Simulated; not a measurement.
# Screening length and gate capacitance of five-layer AA-stacked fluorographene from the monolayer polarisability

Fluorographene is a sheet of graphene with one fluorine atom bound to every carbon; in the chair form the fluorines alternate between the two faces. It is a wide-gap insulator that stacks into layers, and so a candidate for a thin gate dielectric. A designer would like to know the capacitance of a film of any number of layers without a new calculation for each. We ask whether the polarisability of one free sheet is enough, and take as the example an idealised film of five sheets in AA stacking between two gate planes.

## From Gauss's law to the capacitance

Let the gates lie at $z=0$ and $z=d$ and carry charge densities $\pm\sigma$. All fields are averaged parallel to the layers. With no free charge between the gates, Gauss's law gives $\mathrm{d}D/\mathrm{d}z=0$, so $D=\sigma$ in every layer and in every gap. With $D=\varepsilon_0E+P$, the voltage is

$$V=\int_0^d E\,\mathrm{d}z=\frac{\sigma d}{\varepsilon_0}-\frac{1}{\varepsilon_0}\int_0^d P\,\mathrm{d}z .$$

The polarisation follows from the induced charge density through $\mathrm{d}P/\mathrm{d}z=-\rho$. We assume that each sheet stays neutral and that its induced charge ends before the next sheet begins, so that $P=0$ in the gaps. Integration by parts over sheet $i$ then gives

$$\int_i P\,\mathrm{d}z=\big[zP\big]_i-\int_i z\,\frac{\mathrm{d}P}{\mathrm{d}z}\,\mathrm{d}z=\int_i z\rho\,\mathrm{d}z=\frac{p_i}{A},$$

where $p_i$ is the induced dipole of a cell of area $A$. Each sheet lowers the voltage by $p_i/(\varepsilon_0A)$.

For small fields the dipole is linear, $p=\alpha F_0$, where $F_0=D/\varepsilon_0$ is the field just outside it. The voltage drop is lowered by $F_0\ell$, with

$$\ell=\frac{\alpha}{\varepsilon_0A}.$$

For a uniform slab of thickness $t_s$ and permittivity $\varepsilon$, $P=D(1-1/\varepsilon)$, and therefore $\ell=t_s(1-1/\varepsilon)$. The values of $t_s$ and $\varepsilon$ depend on where the surface of the slab is drawn; $\ell$ does not.

It remains to find the field that each sheet feels in the stack. The averaged field of a neutral sheet vanishes outside it, again by Gauss's law. What is left varies along the plane with a reciprocal-lattice vector $G$. Laplace's equation makes it decay as $e^{-Gz}$. Here the smallest $G$ is about 3 Å⁻¹ and facing fluorine planes are nearly 3 Å apart, so this part falls to about a thousandth or less across the gap. Each sheet thus feels the same $F_0$, and the lengths add as for capacitors in series:

$$V=F_0\Big(d-\sum_i\ell_i\Big),\qquad \frac{C}{A}=\frac{\sigma}{V}=\frac{\varepsilon_0}{d_v},\qquad d_v=d-\sum_i\ell_i .$$

Setting this capacitance equal to $\varepsilon_0\varepsilon_{ox}/\mathrm{EOT}$ gives the equivalent oxide thickness, $\mathrm{EOT}=\varepsilon_{ox}d_v$.

## Five sheets between two gates

| quantity | symbol | value | unit | origin |
| --- | --- | --- | --- | --- |
| dipole of a cell per unit field along the normal, free F-CC-F chair monolayer, atoms held, small fields | $\alpha_a$ | 0.1115 | e Å²/V | computed [1] |
| area of its cell | $A_a$ | 5.846 | Å² | computed [1] |
| distance between the outermost atomic planes of the stack | $t$ | 26.96 | Å | computed [1] |
| area of the stack's cell | $A_s$ | 5.843 | Å² | computed [1] |
| distance between the mid-planes of neighbouring sheets | $d_{12}$ | 5.933 | Å | computed [2] |
| gap of the stack along its band path | $E_g$ | 3.008 | eV | computed [2] |
| distance from the outermost atoms to each gate's charge plane | $g$ | 6 | Å | chosen condition |
| relative permittivity of SiO₂ in the definition of the equivalent oxide thickness | $\varepsilon_{ox}$ | 3.9 | – | convention |

[1] Computed: unnamed code, plane-wave DFT, PBE-D3(BJ), built-in PAW; response to a field along the normal, atoms held.

[2] Computed: unnamed code, plane-wave DFT, PBE-D3(BJ), built-in PAW.

Constants: $\varepsilon_0$ = 8.8542×10⁻¹² F/m; $e$ = 1.6022×10⁻¹⁹ C.

The vacuum permittivity in units suited to the cell is

$$\tilde\varepsilon_0=\frac{8.8542\times10^{-12}}{1.6022\times10^{-19}}\times10^{-10}=0.005526\ \frac{e}{\mathrm{V\,Å}} .$$

The screening length of one sheet is

$$\ell_a=\frac{\alpha_a}{\tilde\varepsilon_0A_a}=\frac{0.1115}{0.005526\times5.846}=3.451\ \text{Å}.$$

The unit is right: $e\,\text{Å}^2/\mathrm{V}$ divided by $e\,\text{Å}/\mathrm{V}$ leaves a length. For five equal sheets,

$$\ell=5\times3.451=17.25\ \text{Å},$$

where the product lies midway between two four-figure values and the lower is kept.

The gates stand at the chosen distance $g$ beyond the outermost atoms:

$$d=t+2g=26.96+2\times6=38.96\ \text{Å},$$

$$d_v=d-\ell=38.96-17.25=21.71\ \text{Å}.$$

With $1\ \mathrm{F/m^2}=100\ \mathrm{µF/cm^2}$,

$$\frac{C}{A}=\frac{8.8542\times10^{-12}}{21.71\times10^{-10}}\times100=0.4078\ \mathrm{µF/cm^2},$$

$$\mathrm{EOT}=\frac{3.9\times21.71}{10}=8.47\ \text{nm}.$$

The effective permittivity of the whole space between the gates is

$$\varepsilon_{eff}=\frac{d}{d_v}=\frac{38.96}{21.71}=1.79 .$$

The cell of the stack is slightly smaller than that of the free sheet. Spreading the same dipoles over the stack's cell gives

$$\ell'=\frac{5\times0.1115}{0.005526\times5.843}=17.27\ \text{Å}.$$

| step | symbol | value | unit |
| --- | --- | --- | --- |
| vacuum permittivity in e/(V Å) | $\tilde\varepsilon_0$ | 0.005526 | e/(V Å) |
| screening length of the F-CC-F chair monolayer | $\ell_a$ | 3.451 | Å |
| screening length of the stack | $\ell$ | 17.25 | Å |
| distance between the gates | $d$ | 38.96 | Å |
| vacuum-equivalent thickness | $d_v$ | 21.71 | Å |
| capacitance per area | $C/A$ | 0.4078 | µF/cm² |
| equivalent oxide thickness | $EOT$ | 8.47 | nm |
| effective permittivity of the space between the gates | $\varepsilon_{eff}$ | 1.79 | – |
| the same with each dipole spread over the stack's own cell | $\ell'$ | 17.27 | Å |

## What the full stack says

The reference is a density-functional calculation of all five sheets together in a uniform field, with the same functional and with the atoms held.

| quantity | this estimate | held against | unit | estimate less reference |
| --- | --- | --- | --- | --- |
| screening length; reference: the whole stack in a field, dipole per area over ε₀ times the field | 17.25 | 17.20 (a) | Å | +0.050 (+0.3 %) |
| screening length with the stack's cell area | 17.27 | 17.20 (a) | Å | +0.070 (+0.4 %) |
| capacitance per area; reference: the same gates with the stack's own screening length | 0.4078 | 0.4069 (a) | µF/cm² | +9.0×10⁻⁴ (+0.2 %) |

(a) Full calculation, as in [1].

The sum of free-sheet values is 0.05 Å too long, or 0.3 %. The change of cell area does not explain this, since correcting for it moves the estimate slightly the wrong way. Neighbouring sheets may squeeze each other's electron tails and make them a little less polarisable, which would have the right sign; this is conjecture. The runs also warned of a rough exchange-correlation potential where the density is thin, so a difference this small may be numerical. The capacitance row is no second test, because its reference uses the same gates and differs only in $\ell$.

The comparison tests additivity, not the polarisability itself, which is common to both sides. Semilocal functionals such as PBE commonly overestimate $\varepsilon-1$ of insulators by some 5 to 10 %. Differentiating the slab formula gives

$$\frac{\delta\ell}{\ell}=\frac{1}{\varepsilon}\,\frac{\delta(\varepsilon-1)}{\varepsilon-1}.$$

If each sheet is assigned the layer spacing $d_{12}$ as its thickness, $\varepsilon$ is about 2.4, and $\ell$ would be too long by 2 to 4 %. The capacitance changes by the fraction $\delta\ell/d_v$, which is about 0.8 times the relative error of $\ell$, so it would be too high by 2 to 3 %. Holding the atoms errs the other way for the static capacitance: their motion in the field would add an ionic part to $\ell$ and raise it. The C–F bonds are polar, so this part need not be small beside the other errors.

One free sheet is therefore enough for the electronic response of this stack. The oxide thickness, however, describes the gates as much as the film: 12 Å of the 21.71 Å in $d_v$ is the chosen empty space. The film alone contributes $t-\ell=9.71$ Å, equivalent to nearly 4 nm of SiO₂ for a film about 2.7 nm thick. With its atoms held, it stores less charge per volt than the same thickness of oxide does in a static field; the ionic part would narrow this gap.

## Range of validity

- **Frequency.** The values hold for fields too fast for the atoms to follow but slow compared with electronic transitions. In ordinary gate operation the atoms follow, and the ionic part must be added.
- **Field.** The response must stay linear and the film insulating. The bands at opposite faces meet when $eF_0(t-\ell)\approx E_g$; with the computed gap of 3.008 eV this is near 0.3 V/Å. PBE gaps are usually too small, but defects and tunnelling can cause leakage well below this field. Beyond it, charge crosses the film.
- **Temperature and doping.** The gap is far above the thermal energy at room temperature, so a clean film has few carriers. In a doped or defective film, mobile charge screens the field and $D$ is no longer the same in every layer.
- **Number of layers.** The sum applies to any number of sheets while the film stays insulating; the field limit falls as the film thickens.
- **Coupling.** Each layer must remain neutral and overlap little with the next. Where orbitals of neighbouring sheets mix strongly, or charge passes between them, the stack must be calculated as a whole. Real metal gates in contact with the film can also exchange charge with it, which the ideal charge planes exclude.

Wall times in the study that this comes from, which may hold more runs than are used here (PBE-D3(BJ), CF, k-mesh 24×24×1, cutoff 420 eV), on shared hosts:

| run | atoms | hardware | runs | wall time |
| --- | --- | --- | --- | --- |
| SCF, bands and DOS | 20 | 4 threads of Arm Neoverse V1 | 1 | 76 s |
| SCF and bands | 20 | 4 threads of Arm Neoverse V1 | 4 | 79 to 82 s each |
| SCF, bands and DOS | 4 | 2 threads of Arm Neoverse N1 | 1 | 19 s |
| SCF and bands | 4 | 2 threads of Arm Neoverse N1 | 2 | 21 s each |
